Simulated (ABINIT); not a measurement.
# MgI2 (Fm-3m): zone-centre phonons

Which modes does MgI2 (Fm-3m) have at the zone centre?

Calculated with ABINIT 10.8.3; DFT LDA, scalar-relativistic, plane waves, HGH norm-conserving pseudopotentials.

This is a report of a sequence of runs, with most program output left out.

The structure was built from a prototype and need not be the compound's stable phase.

### Step 1. Starting point

The structure is cubic, space group Fm-3m (No. 225). Conventional cell: a = 6.946 Å, b = 6.946 Å, c = 6.946 Å, α = 90.00°, β = 90.00°, γ = 90.00°. Nearest to Mg lie 8 I at 3.01 Å. I has 4 Mg at 3.01 Å nearest. Farther neighbours and most contacts between anions are not listed.

### Step 2. A probe with smearing

A first run with smearing and empty bands tells whether the crystal has a gap, which decides between fixed occupations and smearing later on.

The input, probe.abi:

```
# ground state
tolvrs 1.0d-08
prtden 1
prtwf 1

# basis, mesh and filling
ecut 30.0
ixc 7
ngkpt 4 4 4
nshiftk 1
shiftk 0.0 0.0 0.0
istwfk *1
occopt 7
tsmear 0.005
nband 14
nstep 100
diemac 9.0
prtebands 0
prtgsr 0

# cell and atoms
acell 9.281189544 9.281189544 9.281189544
rprim 
    0.0 0.7071067812 0.7071067812
    0.7071067812 0.0 0.7071067812
    0.7071067812 0.7071067812 0.0
ntypat 2
znucl 12 53
natom 3
typat 1 2 2
xred 
    0.0 0.0 0.0
    0.25 0.25 0.25
    0.75 0.75 0.75
pp_dirpath "./pseudo"
pseudos "Mg.hgh, I.hgh"
```

Started as:

```console
> OMP_NUM_THREADS=1 mpirun -n 4 abinit probe.abi > probe.log
```

Run time: 3.4 s. Hardware: 4 MPI ranks of Arm Neoverse V2, shared host; 13 s of CPU time.

Numbers from this step:

```
volume per atom   : 27.92 Å³
pressure          : 8.510 GPa
gap on the k-mesh : 0.1314 eV
```

A gap of 0.13 eV on this mesh is too small to trust, so smearing is kept; the printed pressure holds the stress of the finite basis too.

### Step 3. Rough relaxation

The typed start is rough, so a first relaxation with smearing and loose thresholds takes it towards rest cheaply.

The input, prerelax.abi:

```
# relaxation
ionmov 2
optcell 2
dilatmx 1.15
chkdilatmx 0
ntime 40
tolmxf 3.0d-04
tolvrs 1.0d-10
prtwf 0
prtden 0
chksymtnons 0

# basis, mesh and filling
ecut 31.0
ecutsm 3.0
ixc 7
ngkpt 4 4 4
nshiftk 1
shiftk 0.0 0.0 0.0
istwfk *1
occopt 7
tsmear 0.005
nband 14
nstep 100
diemac 9.0
prtebands 0
prtgsr 0

# cell and atoms
acell 9.281189544 9.281189544 9.281189544
rprim 
    0.0 0.7071067812 0.7071067812
    0.7071067812 0.0 0.7071067812
    0.7071067812 0.7071067812 0.0
ntypat 2
znucl 12 53
natom 3
typat 1 2 2
xred 
    0.0 0.0 0.0
    0.25 0.25 0.25
    0.75 0.75 0.75
pp_dirpath "./pseudo"
pseudos "Mg.hgh, I.hgh"
```

Started as:

```console
> OMP_NUM_THREADS=1 mpirun -n 4 abinit prerelax.abi > prerelax.log
```

Elapsed: 26 s, on 4 MPI ranks.

Step by step:

```
step  energy less that of the first step (eV)  largest force (eV/Å)  volume (Å³)
   1                                   0.0000                0.0000        83.77
   2                                  -0.1063                0.0000        85.98
   3                                  -0.3615                0.0000        97.73
   4                                  -0.3650                0.0000        99.22
   5                                  -0.3652                0.0000        99.53
```

```
conventional cell, symmetrised  before  after   change
                         a (Å)   6.946  7.357   +5.9 %
                         b (Å)   6.946  7.357   +5.9 %
                         c (Å)   6.946  7.357   +5.9 %
              volume (Å³/atom)   27.92  33.18  +18.8 %
```

Final coordinates:

```xyz
3
Lattice="0.0000 3.6783 3.6783 3.6783 0.0000 3.6783 3.6783 3.6783 0.0000" Properties=species:S:1:pos:R:3 pbc="T T T"
Mg    0.0000    0.0000    0.0000
I     1.8391    1.8391    1.8391
I     5.5174    5.5174    5.5174
```

Read from the output:

```yaml
volume_per_atom: 33.18 Å³
pressure: 0.002896 GPa
gap_on_the_k_mesh: 0.6509 eV
```

The volume changes by +18.8 % in this run and stands +18.8 % from the first cell.

### Step 4. Rough relaxation

The cell changed much, so the rough relaxation is repeated on a basis made for the new cell.

prerelax.abi: that of step 3 with these lines changed.

```diff
@@ -29,3 +29,3 @@
 # cell and atoms
-acell 9.281189544 9.281189544 9.281189544
+acell 9.830137439 9.830137439 9.830137439
 rprim
```

It took 7.9 s on 4 MPI ranks; 31 s of CPU time.

Little changed from the start: no atom moved by 0.005 Å and no cell edge by 0.1 %.

This step gave:

| Property | Result |
| --- | --- |
| pressure | 0.002900 GPa |

The volume changes by +0.0 % in this run and stands +18.8 % from the first cell.

### Step 5. Relaxing the cell and atoms

The harmonic expansion needs vanishing forces, and a free crystal bears no stress, so cell and atoms are brought to rest. Stress is more sensitive to the basis than forces are: the last 3 Ha under the cutoff are smoothed with ecutsm, and the cutoff is raised above that of the later runs.

relax.abi, as its differences from prerelax.abi of step 4:

```diff
@@ -3,7 +3,6 @@
 optcell 2
-dilatmx 1.15
-chkdilatmx 0
+dilatmx 1.08
 ntime 40
-tolmxf 3.0d-04
-tolvrs 1.0d-10
+tolmxf 1.0d-05
+tolvrs 1.0d-14
 prtwf 0
@@ -13,6 +12,6 @@
 # basis, mesh and filling
-ecut 31.0
+ecut 38.0
 ecutsm 3.0
 ixc 7
-ngkpt 4 4 4
+ngkpt 6 6 6
 nshiftk 1
@@ -21,3 +20,3 @@
 occopt 7
-tsmear 0.005
+tsmear 0.001
 nband 14
```

Started as:

```console
> OMP_NUM_THREADS=1 mpirun -n 4 abinit relax.abi > relax.log
```

Run time: 41 s. Hardware: 4 MPI ranks.

Little changed from the start: no atom moved by 0.005 Å and no cell edge by 0.1 %.

This step gave:

| Item | Value |
| --- | --- |
| volume per atom | 33.17 Å³ |
| pressure | 4.34e-7 GPa |
| gap on the k-mesh | 0.6544 eV |

The volume changes by -0.0 % in this run and stands +18.8 % from the first cell.

### Step 6. Self-consistent run for the response

The response is built on these wavefunctions, so the potential is converged far more tightly than an energy would need. Smearing stays on, as the first look found no gap above 0.3 eV.

The input, gs.abi:

```
# ground state
tolvrs 1.0d-16
prtden 1
prtwf 1

# basis, mesh and filling
ecut 30.0
ixc 7
ngkpt 6 6 6
nshiftk 1
shiftk 0.0 0.0 0.0
istwfk *1
occopt 7
tsmear 0.001
nband 14
nstep 100
diemac 9.0
prtebands 0
prtgsr 0

# cell and atoms
acell 9.829769747 9.829769747 9.829769747
rprim 
    0.0 0.7071067812 0.7071067812
    0.7071067812 0.0 0.7071067812
    0.7071067812 0.7071067812 0.0
ntypat 2
znucl 12 53
natom 3
typat 1 2 2
xred 
    0.0 0.0 0.0
    0.25 0.25 0.25
    0.75 0.75 0.75
pp_dirpath "./pseudo"
pseudos "Mg.hgh, I.hgh"
```

Started as:

```console
> OMP_NUM_THREADS=1 mpirun -n 4 abinit gs.abi > gs.log
```

Wall time 11 s (4 MPI ranks); 43 s of CPU time.

Read from the output:

- pressure: -0.01332 GPa
- gap on the k-mesh: 0.6542 eV

The cell stands at -0.013 GPa, close enough for phonons.

### Step 7. Linear response at Γ

At q = 0 one unit cell holds all displacements. The response is solved for single atoms along the cell's directions, and symmetry skips those that follow from others. The crystal is treated as a metal, which screens a static field, so no field response is asked.

The input, dfpt_gamma.abi:

```

# common to the responses
getwfk_filepath "gso_WFK"
kptopt 2
nqpt 1
qpt 0.0 0.0 0.0
asr 0
chneut 0

# displacements
rfphon 1
rfatpol 1 3
rfdir 1 1 1
tolvrs 1.0d-10
prtwf 0

# basis, mesh and filling
ecut 30.0
ixc 7
ngkpt 6 6 6
nshiftk 1
shiftk 0.0 0.0 0.0
istwfk *1
occopt 7
tsmear 0.001
nband 14
nstep 100
diemac 9.0
prtebands 0
prtgsr 0

# cell and atoms
acell 9.829769747 9.829769747 9.829769747
rprim 
    0.0 0.7071067812 0.7071067812
    0.7071067812 0.0 0.7071067812
    0.7071067812 0.7071067812 0.0
ntypat 2
znucl 12 53
natom 3
typat 1 2 2
xred 
    0.0 0.0 0.0
    0.25 0.25 0.25
    0.75 0.75 0.75
pp_dirpath "./pseudo"
pseudos "Mg.hgh, I.hgh"
```

Started as:

```console
> OMP_NUM_THREADS=1 mpirun -n 4 abinit dfpt_gamma.abi > dfpt_gamma.log
```

It took 63 s on 4 MPI ranks; 4.2 min of CPU time.

Numbers from this step:

| Item | Value |
| --- | --- |
| largest acoustic frequency at the zone centre before the sum rule | -1.17 cm⁻¹ |
| highest optical zone-centre mode (no LO-TO term) | 85.12 cm⁻¹ |
| lowest optical zone-centre mode | 40.91 cm⁻¹ |

The acoustic modes at Γ come out as far as 1.2 cm⁻¹ from zero, where they should vanish, a small numerical error.

### Step 8. Modes with the sum rule

anaddb reads the merged derivatives and imposes the acoustic sum rule.

The input, anaddb.abi:

```
ddb_filepath "gamma_DDB"
output_file "anaddb.abo"
outdata_prefix "anaddb"
asr 1
chneut 1
enunit 2
eivec 1
nph1l 1
qph1l 0.0 0.0 0.0 1.0
```

The input, mrgddb.in:

```
gamma_DDB
merged
2
dfpt_gammao_DDB
gso_DDB
```

Started as:

```console
> mrgddb < mrgddb.in > mrgddb.log
> OMP_NUM_THREADS=1 anaddb anaddb.abi > anaddb.log
```

Elapsed: 0.52 s, on 1 thread.

This step gave:

```yaml
highest_optical_zone_centre_mode_no_lo_to_term: 85.13 cm⁻¹
lowest_optical_zone_centre_mode: 40.92 cm⁻¹
```

No LO-TO term; unit eigenvectors of the mass-weighted matrix, from anaddb's displacements. Modes at Γ, with each element's share of the kinetic energy:

```
mode  frequency (cm⁻¹)  symmetry  Mg %  I %
   1               0.0  acoustic     9   91
   2               0.0  acoustic     9   91
   3               0.0  acoustic     9   91
   4              40.9       T1u    91    9
   5              40.9       T1u    91    9
   6              40.9       T1u    91    9
   7              85.1       T2g     0  100
   8              85.1       T2g     0  100
   9              85.1       T2g     0  100
```

Displacements in mode 4 (40.9 cm⁻¹), the largest set to 1:
```
Mg1  0.00  0.00 -1.00
I2   0.00  0.00  0.10
I3   0.00  0.00  0.10
```

Displacements in mode 7 (85.1 cm⁻¹), the largest set to 1:
```
Mg1  0.00  0.00  0.00
I2   0.00  0.00 -1.00
I3   0.00  0.00  1.00
```

The rule moves no optical mode by more than 0.1 cm⁻¹.

### Step 9. Sum rules set otherwise (asr 0)

Without the rule the raw error of the acoustic modes shows.

anaddb.abi: that of step 8 with these lines changed.

```diff
@@ -3,4 +3,4 @@
 outdata_prefix "anaddb"
-asr 1
-chneut 1
+asr 0
+chneut 0
 enunit 2
```

mrgddb.in is that of step 8.

It took 0.51 s on 1 thread.

Numbers from this step:

| Property | Result |
| --- | --- |
| highest optical zone-centre mode (no LO-TO term) | 85.12 cm⁻¹ |
| lowest optical zone-centre mode | 40.91 cm⁻¹ |

Zone-centre frequencies as printed; negative means imaginary. Modes:

```
mode  frequency (cm⁻¹)
   1             -1.17
   2             -1.17
   3             -1.17
   4             40.91
   5             40.91
   6             40.91
   7             85.12
   8             85.12
   9             85.12
```

### Step 10. What came out

- space group after relaxation: Fm-3m
- volume per atom: 33.2 Å³
- gap on the k-mesh: 0.654 eV
- highest optical zone-centre mode (no LO-TO term): 85.1 cm⁻¹
- lowest optical zone-centre mode: 40.9 cm⁻¹
- imaginary optical modes at the zone centre (no q mesh in this session): none

**Reading.** At the LDA level the optical modes of MgI2 (Fm-3m) at the zone centre run from 41 to 85 cm⁻¹. A gap of 0.65 eV stands on the final mesh although smearing was kept, so ε∞, Born charges and the LO-TO term are missing. These are harmonic frequencies at zero temperature: anharmonic shifts and linewidths and thermal expansion are left out. Spin-orbit coupling is left out, which can matter for the heavy elements here. The HGH files keep few electrons and have no core correction, which is cheap but rough for Mg. The structure is a hypothetical one, built on a prototype.

[Host names and launcher messages were left out of these logs when they were recorded.]

[Logs are printed without paths, hosts, clocks, repeated set-up lines and the standing remarks that a program may print on its own settings, such as how far it seeks lower states.]

[Hosts, paths, dates, database ids (printed as entryN), source tags and the programs' standing remarks are cut or masked in the printed files.]
